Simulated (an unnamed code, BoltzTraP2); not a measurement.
**Carriers in Ca3CO (invented, antiperovskite type)**

How do electrons and holes move in Ca3CO (invented, antiperovskite type)? Find the band edges, their curvature and the transport coefficients against doping.

Method: DFT PBEsol, scalar-relativistic, plane waves, PAW, in the unnamed code.

### 1. Set-up

Symmetry: Pm-3m, No. 221, cubic system. Conventional cell: a = 4.704 Å, b = 4.704 Å, c = 4.704 Å, α = 90.00°, β = 90.00°, γ = 90.00°. C has 12 Ca at 3.33 Å nearest. O has 6 Ca at 2.35 Å nearest. Ca has 2 O at 2.35 Å and 8 Ca at 3.33 Å and 4 C at 3.33 Å nearest. Farther neighbours and most contacts between anions are not listed.

### 2. A first look on a coarse mesh

A coarse mesh with broad smearing shows cheaply whether there is a gap and how far the cell is from rest. The later settings follow from it.

Contents of input.yaml:

```yaml
crystal:
  lattice:
    - [4.704, 0.0, 0.0]
    - [0.0, 4.704, 0.0]
    - [0.0, 0.0, 4.704]
  atoms:
    - { symbol: C, position: [0.0, 0.0, 0.0] }
    - { symbol: O, position: [0.5, 0.5, 0.5] }
    - { symbol: Ca, position: [0.5, 0.5, 0.0] }
    - { symbol: Ca, position: [0.5, 0.0, 0.5] }
    - { symbol: Ca, position: [0.0, 0.5, 0.5] }
kpoints:
  mp_grid: { grid: [4, 4, 4] }
hamiltonian:
  xc: pbesol
scf:
  occupations: { method: gaussian, width: 0.1 }
output:
  forces: true
  stress: true
  eigenvalues: true
```

Command:

```sh
dft run input.yaml --threads 4 --pin off --max-ram 9216MiB --backend cpu --events-out ev --progress --plain --runs-dir out
```

Numbers of over 12 decimals in the logs are rounded to 6 here.

The log of the run:

```text
Engine: dft, aarch64-unknown-linux-gnu
Pseudopotentials: kind: paw
Pseudopotential: C, paw, valence charge 4, recommended cutoff 420 eV (normal), C.paw
Pseudopotential: O, paw, valence charge 6, recommended cutoff 420 eV (normal), O.paw
Pseudopotential: Ca, paw, valence charge 10, recommended cutoff 420 eV (normal), Ca.paw
Functional definition: PBEsol
  exchange = pbesol_x
  correlation = pbesol_c
Crystal: 5 atoms, lattice volume = 104.088 Å³
Basis set: ecut = 420 eV, 2007 PW (Γ), exchange–correlation on 64×64×64 points (8 copies of the dense FFT grid, shifted against one another)
Bands: 25, of which v1, the nominal top of the filled ones, is band 20 counted from 1 (19 counted from 0)
Symmetry: 48 space group operations
Space group: Pm-3m (ITA 221), of the structure as read, at distance tolerance 4.7e-5 Å
k-points: 10 of 64
Non-local potential: C, projectors of the file, l = 0: 2, l = 1: 2, l = 2: 1
Non-local potential: O, projectors of the file, l = 0: 2, l = 1: 2, l = 2: 1
Non-local potential: Ca, projectors of the file, l = 0: 3, l = 1: 2, l = 2: 2
PAW form: soft (Blöchl's): semilocal exchange-correlation on the pseudo side does not see the compensation charge
PAW frozen core: C, regenerated for the run's functional, and the local potential with it (the file was generated under x = pbe(κ = 0.804, μ = 0.219515), c = pbe(β = 0.066725))
PAW frozen core: O, regenerated for the run's functional, and the local potential with it (the file was generated under x = pbe(κ = 0.804, μ = 0.219515), c = pbe(β = 0.066725))
PAW frozen core: Ca, regenerated for the run's functional, and the local potential with it (the file was generated under x = pbe(κ = 0.804, μ = 0.219515), c = pbe(β = 0.066725))
PAW one-centre angular grid: C, 110 points (default); XC on 64 Gauss nodes
PAW one-centre angular grid: O, 110 points (default); XC on 64 Gauss nodes
PAW one-centre angular grid: Ca, 110 points (default); XC on 64 Gauss nodes
Initial density: superposition of atomic densities (neutral atoms: chi_scale 0, normalization atom), corrected by the library's trained network
Initial wavefunctions: pseudopotential atomic-orbital guess
Functional: x = pbesol(κ = 0.804, μ = 0.123457), c = pbesol(β = 0.046)
SCF iter   1: F=—  HF=-6189.276919 eV  |F-HF|=—  |Δ(HF+E_count)|=         —  Δρ=8.29e-3  dr2=7.19e-2  ethr=1.77e-3  ⟨swp⟩=7.7  Hψ=1220  notcnv=0
preconditioner: auto → Resta (q_TF=auto, 2.326 Å⁻¹)  ε∞=7.0  [insulator: Δε(μ)=0.296 eV  Ē_g=5.555 eV  σ=0.100 eV  W_gap=0.67  n_scr=26 (ndim 8)  ℏωp=13.6 eV  f_vac=0.000  D(μ)=0.48/eV (n_scr^D=0)  ε∞_Penn≈7.0]
SCF iter   2: F=—  HF=-6189.260783 eV  |F-HF|=—  |Δ(HF+E_count)|=   1.61e-2  Δρ=2.55e-3  dr2=4.67e-3  ethr=1.80e-4  ⟨swp⟩=2.0  Hψ=431  notcnv=0
SCF iter   3: F=—  HF=-6189.259944 eV  |F-HF|=—  |Δ(HF+E_count)|=   8.39e-4  Δρ=1.08e-3  dr2=1.26e-3  ethr=1.17e-5  ⟨swp⟩=2.0  Hψ=315  notcnv=0
SCF iter   4: F=—  HF=-6189.259859 eV  |F-HF|=—  |Δ(HF+E_count)|=   8.43e-5  Δρ=4.02e-4  dr2=1.57e-4  ethr=3.14e-6  ⟨swp⟩=2.9  Hψ=429  notcnv=0
SCF iter   5: F=—  HF=-6189.259872 eV  |F-HF|=—  |Δ(HF+E_count)|=   1.25e-5  Δρ=1.97e-4  dr2=8.34e-5  ethr=3.92e-7  ⟨swp⟩=3.0  Hψ=444  notcnv=0
SCF iter   6: F=—  HF=-6189.259706 eV  |F-HF|=—  |Δ(HF+E_count)|=   1.66e-4  Δρ=3.49e-5  dr2=2.14e-6  ethr=2.08e-7  ⟨swp⟩=2.0  Hψ=306  notcnv=0
SCF iter   7: F=—  HF=-6189.259706 eV  |F-HF|=—  |Δ(HF+E_count)|=   3.19e-8  Δρ=1.26e-5  dr2=2.12e-7  ethr=5.35e-9  ⟨swp⟩=2.0  Hψ=308  notcnv=0
SCF iter   8: F=-6189.259706 eV  HF=-6189.259706 eV  |F-HF|=1.06e-9  |Δ(HF+E_count)|=   4.24e-8  Δρ=1.97e-6  dr2=5.89e-9  ethr=2.50e-10  ⟨swp⟩=7.3  Hψ=1009  notcnv=0
SCF 1 converged in 8 iterations: F = -6189.259706 eV  dr2 = 5.89e-9
  greatest PAW one-centre occupation: 0.996 electrons in one spin orbital (limit 2), on the Ca atom at site 4 (counted from 0), in its partial waves of l = 0
SCF converged after 8 iterations
Free energy (F): -6189.259706 eV
Harris-Foulkes:  -6189.259706 eV  (|F-HF|=1.06e-9)
Internal energy: -6189.257295 eV  (E = F + TS)
E sigma→0 (E₀):  -6189.258500 eV
Entropy (-TS):   -0.002411 eV (-0.482 meV/atom)
Fermi energy:    7.545339 eV
--- Per-component energies (eV) ---
  E_band       = -445.338768
  E_kinetic    = 1083.332941
  E_local      = -2839.502029  (includes V_loc(G=0)·N_el)
  E_nonlocal   = 268.432284
  E_hartree    = 968.085566
  E_xc         = -524.470070
  E_vxc        = -659.124008  (∫ρ·V_xc dr)
  E_paw        = -2756.208948  (= ΣΔE_a)
  E_vpaw       = -234.649823  (= ΣTr[D̂ρ^β])
  E_aug_tail   = 0.002417  (compensation charges beyond the density's cutoff)
  E_ewald      = -2389.342229
  E_core_change = 0.412771  (= ΣΔE_core)
  E_smearing   = -0.002411  (= −TS)
  E_closure    = -0.000000  (closes the sum)
  Σ components = -6189.259706   (vs F -6189.259706, Δ=0.00e0)
--- Forces (eV/Å), atoms counted from 1 ---
  atom   1  C     -0.00000000    -0.00000000     0.00000000
  atom   2  O      0.00000000    -0.00000000     0.00000000
  atom   3  Ca     0.00000000    -0.00000000     0.00000000
  atom   4  Ca    -0.00000000    -0.00000000     0.00000000
  atom   5  Ca     0.00000000    -0.00000000     0.00000000
  max |Σ_I F_I| component: 6.90e-29 eV/Å
--- Stress (GPa, compression-positive) ---
       -7.554958       0.000000       0.000000
        0.000000      -7.554958       0.000000
        0.000000       0.000000      -7.554958
  P = ⅓ Tr σ = -7.5550 GPa (-75.550 kbar)
--- Band table (eV; the first three rows and the last of 10) ---
  k-point 0: bands = [... 16 lower, 2.9844, 7.2630, 7.5149, 7.5149, 7.5149, 7.8725, 7.8725, 8.1811, ... 1 higher]
  k-point 1: bands = [... 16 lower, 2.9132, 5.7799, 7.0915, 7.0915, 8.0409, 8.3318, 8.3417, 9.0598, ... 1 higher]
  k-point 2: bands = [... 16 lower, 2.8457, 5.0731, 6.8741, 6.8741, 8.5431, 8.7742, 9.0309, 9.9164, ... 1 higher]
  k-point 9: bands = [... 16 lower, 1.6101, 6.5044, 6.5044, 6.5044, 8.8685, 8.8685, 8.8685, 9.5905, ... 1 higher]
```

Wall time 0.59 s (4 threads of Arm Neoverse V2, shared host); peak memory 0.34 GiB; 1.9 s of CPU time.

Numbers from this step:

```yaml
free_energy: -6189.2597 eV
energy_at_zero_smearing: -6189.2585 eV
smearing_term_ts: 0.002411 eV
pressure: -7.555 GPa
energy_per_atom: -1237.8517 eV
volume_per_atom: 20.82 Å³
gap_on_the_ground_state_mesh: 0 eV
```

The cell starts stretched (-7.6 GPa), and the mesh shows no gap.

### 3. Relaxation, smearing width 0.1 eV

Band edges move by tens of meV for each per cent of volume, so cell and ions are relaxed before anything is read from the bands.

input.yaml: that of step 2 with these lines changed.

```diff
@@ -12,3 +12,3 @@
 kpoints:
-  mp_grid: { grid: [4, 4, 4] }
+  mp_grid: { grid: [8, 8, 8] }
 hamiltonian:
@@ -21 +21,6 @@
   eigenvalues: true
+relax:
+  adjacent_minimum: "off"
+  f_tol: 0.005
+  max_steps: 80
+  cell: { stress_tol: 0.05 }
```

The log of the run:

```text
[...]
Crystal: 5 atoms, lattice volume = 104.088 Å³
Basis set: ecut = 420 eV, 2007 PW (Γ), exchange–correlation on 64×64×64 points (8 copies of the dense FFT grid, shifted against one another)
Bands: 25, of which v1, the nominal top of the filled ones, is band 20 counted from 1 (19 counted from 0)
Symmetry: 48 space group operations
[...]
k-points: 35 of 512
[...]
SCF iter   1: F=—  HF=-6189.309928 eV  |F-HF|=—  |Δ(HF+E_count)|=         —  Δρ=8.46e-3  dr2=8.03e-2  ethr=1.77e-3  ⟨swp⟩=8.0  Hψ=4410  notcnv=0
[...]
SCF iter   8: F=-6189.291359 eV  HF=-6189.291359 eV  |F-HF|=1.38e-9  |Δ(HF+E_count)|=   3.46e-8  Δρ=1.54e-6  dr2=3.67e-9  ethr=2.50e-10  ⟨swp⟩=8.1  Hψ=3297  notcnv=0
SCF 1 converged in 8 iterations: F = -6189.291359 eV  dr2 = 3.67e-9
[...]
relax step   1: F+E_penalty+E_count = -6189.29135877 eV  Δ(F+E_penalty+E_count) = +0.000e0 eV  max|allowed force component| = 4.387e-29 eV/Å  Δτ_max = 0.0000 Å  P = -7.619 GPa  Ω = 104.088 Å³  (8 SCF iters, dr2 threshold 1.00e-7 eV, accepted)
Crystal: 5 atoms, lattice volume = 89.595 Å³
Basis set: ecut = 420 eV, 1743 PW (Γ), exchange–correlation on 64×64×64 points (8 copies of the dense FFT grid, shifted against one another)
[...]
iter 1 solved again at ethr=3.80e-5 eV; its pass at ethr=3.10e-3 eV (dr2=1.52e-2 eV) is discarded
[...]
SCF iter   7: F=-6189.700795 eV  HF=-6189.700795 eV  |F-HF|=4.25e-9  |Δ(HF+E_count)|=   2.36e-7  Δρ=5.31e-6  dr2=2.25e-8  ethr=1.25e-9  ⟨swp⟩=2.1  Hψ=2835  notcnv=0
SCF 2 converged in 7 iterations: F = -6189.700795 eV  dr2 = 2.25e-8
relax step   2: F+E_penalty+E_count = -6189.70079543 eV  Δ(F+E_penalty+E_count) = -4.094e-1 eV  max|allowed force component| = 5.128e-30 eV/Å  Δτ_max = 0.0000 Å  P = -0.018 GPa  Ω = 89.595 Å³  energy of the carried Pulay correction = +1.583e-2 eV  (7 SCF iters, dr2 threshold 5.00e-7 eV, accepted)
Basis set: ecut = 420 eV, 1743 PW (Γ), exchange–correlation on 60×60×60 points (8 copies of the dense FFT grid, shifted against one another)
[...]
SCF iter   7: F=-6189.693533 eV  HF=-6189.693533 eV  |F-HF|=3.64e-12  |Δ(HF+E_count)|=  1.18e-11  Δρ=6.99e-8  dr2=8.81e-12  ethr=1.00e-12  ⟨swp⟩=4.0  Hψ=2807  notcnv=0
SCF 3 converged in 7 iterations: F = -6189.693533 eV  dr2 = 8.81e-12
[...]
relax step   3: F+E_penalty+E_count = -6189.69353340 eV  Δ(F+E_penalty+E_count) = +7.262e-3 eV  max|allowed force component| = 2.243e-29 eV/Å  Δτ_max = 0.0000 Å  P = -0.181 GPa  Ω = 89.595 Å³  stress off target by 1.81e-1 GPa  SCF on the basis re-selected at this cell (its energy is not comparable with the rows above)  (7 SCF iters)
[...]
relax step   4: F+E_penalty+E_count = -6189.69399498 eV  Δ(F+E_penalty+E_count) = -4.616e-4 eV  max|allowed force component| = 1.588e-29 eV/Å  Δτ_max = 0.0000 Å  P = +0.056 GPa  Ω = 89.299 Å³  energy of the carried Pulay correction = +3.452e-4 eV  (4 SCF iters, dr2 threshold 8.17e-8 eV, accepted)
[...]
relax step   5: F+E_penalty+E_count = -6189.69392609 eV  Δ(F+E_penalty+E_count) = +6.889e-5 eV  max|allowed force component| = 8.875e-30 eV/Å  Δτ_max = 0.0000 Å  P = -0.000 GPa  Ω = 89.369 Å³  energy of the carried Pulay correction = +2.643e-4 eV  (5 SCF iters, dr2 threshold 7.75e-9 eV, accepted)
[...]
SCF iter   1: F=—  HF=-6189.693480 eV  |F-HF|=—  |Δ(HF+E_count)|=         —  Δρ=2.02e-5  dr2=1.51e-7  ethr=8.64e-7  ⟨swp⟩=2.9  Hψ=6567  notcnv=0
eigensolver tolerance schedule: the retry pair's looser diagonalisation over-reported the residual by 2291.20 of it (diagonalisation noise at 1.77 of the residual, at the tolerance the schedule requests for it); recorded, not acted on — ethr = c·dr2/N_el stays at c = 1.0e-1
SCF iter   2: F=—  HF=-6189.693695 eV  |F-HF|=—  |Δ(HF+E_count)|=   2.16e-4  Δρ=1.37e-5  dr2=1.28e-7  ethr=3.77e-10  ⟨swp⟩=2.9  Hψ=1795  notcnv=0
[...]
SCF iter   7: F=-6189.693695 eV  HF=-6189.693695 eV  |F-HF|=1.36e-11  |Δ(HF+E_count)|=  5.37e-11  Δρ=3.27e-7  dr2=4.92e-11  ethr=1.00e-12  ⟨swp⟩=3.0  Hψ=2882  notcnv=0
SCF 6 converged in 7 iterations: F = -6189.693695 eV  dr2 = 4.92e-11
relax step   6: F+E_penalty+E_count = -6189.69369526 eV  Δ(F+E_penalty+E_count) = +2.308e-4 eV  max|allowed force component| = 8.500e-30 eV/Å  Δτ_max = 0.0000 Å  P = -0.004 GPa  Ω = 89.369 Å³  stress off target by 3.74e-3 GPa  SCF on the basis re-selected at this cell (its energy is not comparable with the rows above)  (7 SCF iters)
[...]
SCF converged after 7 iterations
Free energy (F): -6189.693695 eV
[...]
Internal energy: -6189.693634 eV  (E = F + TS)
E sigma→0 (E₀):  -6189.693665 eV
Entropy (-TS):   -0.000061 eV (-0.012 meV/atom)
Fermi energy:    9.201176 eV
[...]
--- Stress (GPa, compression-positive) ---
       -0.003738      -0.000000      -0.000000
       -0.000000      -0.003738       0.000000
       -0.000000       0.000000      -0.003738
  P = ⅓ Tr σ = -0.0037 GPa (-0.037 kbar)
--- Band table (eV; the first three rows and the last of 35) ---
  k-point 0: bands = [... 16 lower, 4.3977, 9.0477, 9.0477, 9.0477, 9.3431, 9.3431, 9.5649, 9.5649, ... 1 higher]
  k-point 1: bands = [... 16 lower, 4.3675, 8.1414, 8.7962, 8.7962, 9.4843, 9.5858, 9.6155, 9.9550, ... 1 higher]
  k-point 2: bands = [... 16 lower, 4.2979, 7.2344, 8.5021, 8.5021, 9.7497, 9.8773, 9.9887, 10.6563, ... 1 higher]
  k-point 34: bands = [... 16 lower, 2.5526, 7.9971, 7.9971, 7.9971, 10.6224, 10.6224, 10.6224, 11.5012, ... 1 higher]
--- Relaxed structure (4 steps of the walk, 4 accepted, 2 SCFs on fresh bases) ---
  F+E_penalty+E_count = -6189.69369526 eV   max|allowed force component| = 8.500e-30 eV/Å   (the final SCF, on the basis selected at the relaxed cell)
  cell:  # Å, volume = 89.3689 Å³
    - [4.470906, 0, 0]
    - [0, 4.470906, 0.0]
    - [0, 0.0, 4.470906]
  atoms:
    - { symbol: C, position: [0, 0, 0] }
    - { symbol: O, position: [0.5, 0.5, 0.5] }
    - { symbol: Ca, position: [0.5, 0.5, 0] }
    - { symbol: Ca, position: [0.5, 0, 0.5] }
    - { symbol: Ca, position: [0, 0.5, 0.5] }
```

Wall time 7.4 s (4 threads); peak memory 0.43 GiB.

The steps of the relaxation:

```
step  energy less that of the first step (eV)  largest force component (eV/Å)  pressure (GPa)  volume (Å³)
   1                                   0.0000                          0.0000           -7.62       104.09
   2                                  -0.4094                          0.0000           -0.02        89.60
  3*                                  -0.4022                          0.0000           -0.18        89.60
   4                                  -0.4026                          0.0000            0.06        89.30
   5                                  -0.4026                          0.0000            0.00        89.37
  6*                                  -0.4023                          0.0000            0.00        89.37
```

Relaxation steps marked * repeat the geometry before them on a plane-wave basis chosen anew for their cell, so energy and pressure can jump there.

Forces are held to the 48 operations that the run works with; a distortion that breaks them can't arise in this run.

```
conventional cell, symmetrised  before  after   change
                         a (Å)   4.704  4.471   -5.0 %
                         b (Å)   4.704  4.471   -5.0 %
                         c (Å)   4.704  4.471   -5.0 %
              volume (Å³/atom)   20.82  17.87  -14.1 %
```

Numbers from this step:

```
free energy                         : -6189.6937 eV
pressure                            : -0.003738 GPa
energy per atom                     : -1237.9387 eV
volume per atom                     : 17.87 Å³
VBM k                               : 0, 0, 0
CBM k                               : 0, 0, 0
gap on the ground-state mesh        : 0.2954 eV
direct gap on the ground-state mesh : 0.2954 eV
```

The relaxation ends with a pressure of 0.00 GPa.

### 4. Relaxing the structure, smearing width 0.01 eV

This relaxation starts from the cell in which the run before ended, with a plane-wave basis chosen for that cell.

input.yaml, the sections that differ from step 3:

```yaml
crystal:
  lattice:
    - [4.4709058279, 0.0, 0.0]
    - [0.0, 4.4709058279, 0.0]
    - [0.0, 0.0, 4.4709058279]
  atoms:
    - { symbol: C, position: [0.0, 0.0, 0.0] }
    - { symbol: O, position: [0.5, 0.5, 0.5] }
    - { symbol: Ca, position: [0.5, 0.5, 0.0] }
    - { symbol: Ca, position: [0.5, 0.0, 0.5] }
    - { symbol: Ca, position: [0.0, 0.5, 0.5] }
scf:
  occupations: { method: gaussian, width: 0.01 }
output:
  forces: true
  stress: true
  eigenvalues: true
  write_density: true
  write_potential: true
  elf: true
  volumetric_format: npy
# kpoints, hamiltonian, relax: as in step 3
```

The log of the run:

```text
[...]
Crystal: 5 atoms, lattice volume = 89.369 Å³
Basis set: ecut = 420 eV, 1743 PW (Γ), exchange–correlation on 60×60×60 points (8 copies of the dense FFT grid, shifted against one another)
Bands: 25, of which v1, the nominal top of the filled ones, is band 20 counted from 1 (19 counted from 0)
Symmetry: 48 space group operations
[...]
k-points: 35 of 512
[...]
--- Relaxed structure (1 steps of the walk, 1 accepted, 1 SCFs on fresh bases) ---
[...]
cell:  # Å, volume = 89.3689 Å³
    - [4.4709058279, 0.0, 0.0]
    - [0.0, 4.4709058279, 0.0]
    - [0.0, 0.0, 4.4709058279]
  atoms:
    - { symbol: C, position: [0.0, 0.0, 0.0] }
    - { symbol: O, position: [0.5, 0.5, 0.5] }
    - { symbol: Ca, position: [0.5, 0.5, 0.0] }
    - { symbol: Ca, position: [0.5, 0.0, 0.5] }
    - { symbol: Ca, position: [0.0, 0.5, 0.5] }
[key lines of the parts left out:]
SCF converged after 7 iterations
Free energy (F): -6189.693686 eV
Fermi energy:    9.195511 eV
P = ⅓ Tr σ = -0.0036 GPa (-0.036 kbar)
```

It took 2.8 s on 4 threads; peak memory 0.41 GiB.

Little changed from the start: no atom moved by 0.005 Å and no cell edge by 0.1 %.

This step gave:

| Property | Result |
| --- | --- |
| pressure | -0.003556 GPa |
| gap on the ground-state mesh | 0.2953 eV |
| direct gap on the ground-state mesh | 0.2953 eV |

The value for the gap on the ground-state mesh stays at 0.295 eV, as in step 3 (changed since: smearing width 0.01 eV).

### 5. Tighter thresholds

The runs that follow take small differences, which need a base closer to rest than an ordinary relaxation gives.

input.yaml, the sections that differ from step 4:

```yaml
scf:
  occupations: { method: fixed }
output:
  forces: true
  stress: true
  eigenvalues: true
relax:
  adjacent_minimum: "off"
  f_tol: 0.001
  max_steps: 60
  cell: { stress_tol: 0.01 }
# crystal, kpoints, hamiltonian: as in step 4
```

The log of the run:

```text
[...]
Crystal: 5 atoms, lattice volume = 89.369 Å³
Basis set: ecut = 420 eV, 1743 PW (Γ), exchange–correlation on 60×60×60 points (8 copies of the dense FFT grid, shifted against one another)
Bands: 25, of which v1, the nominal top of the filled ones, is band 20 counted from 1 (19 counted from 0)
Symmetry: 48 space group operations
[...]
k-points: 35 of 512
[...]
--- Relaxed structure (1 steps of the walk, 1 accepted, 1 SCFs on fresh bases) ---
[...]
cell:  # Å, volume = 89.3689 Å³
    - [4.4709058279, 0.0, 0.0]
    - [0.0, 4.4709058279, 0.0]
    - [0.0, 0.0, 4.4709058279]
  atoms:
    - { symbol: C, position: [0.0, 0.0, 0.0] }
    - { symbol: O, position: [0.5, 0.5, 0.5] }
    - { symbol: Ca, position: [0.5, 0.5, 0.0] }
    - { symbol: Ca, position: [0.5, 0.0, 0.5] }
    - { symbol: Ca, position: [0.0, 0.5, 0.5] }
[key lines of the parts left out:]
SCF converged after 9 iterations
Free energy (F): -6189.693686 eV
Fermi energy:    9.047813 eV
P = ⅓ Tr σ = -0.0036 GPa (-0.036 kbar)
```

It took 2.8 s on 4 threads; peak memory 0.4 GiB.

Little changed from the start: no atom moved by 0.005 Å and no cell edge by 0.1 %.

Numbers from this step:

* pressure: -0.003570 GPa

(Part 1 of 4 ends here.)

[Launcher and loader lines and one remark on files are left out of these logs.]

[Logs are printed without paths, hosts, clocks, repeated set-up lines and the standing remarks that a program may print on its own settings, such as how far it seeks lower states.]

[Hosts, paths, dates, database ids (printed as entryN), source tags and the programs' standing remarks are cut or masked in the printed files.]
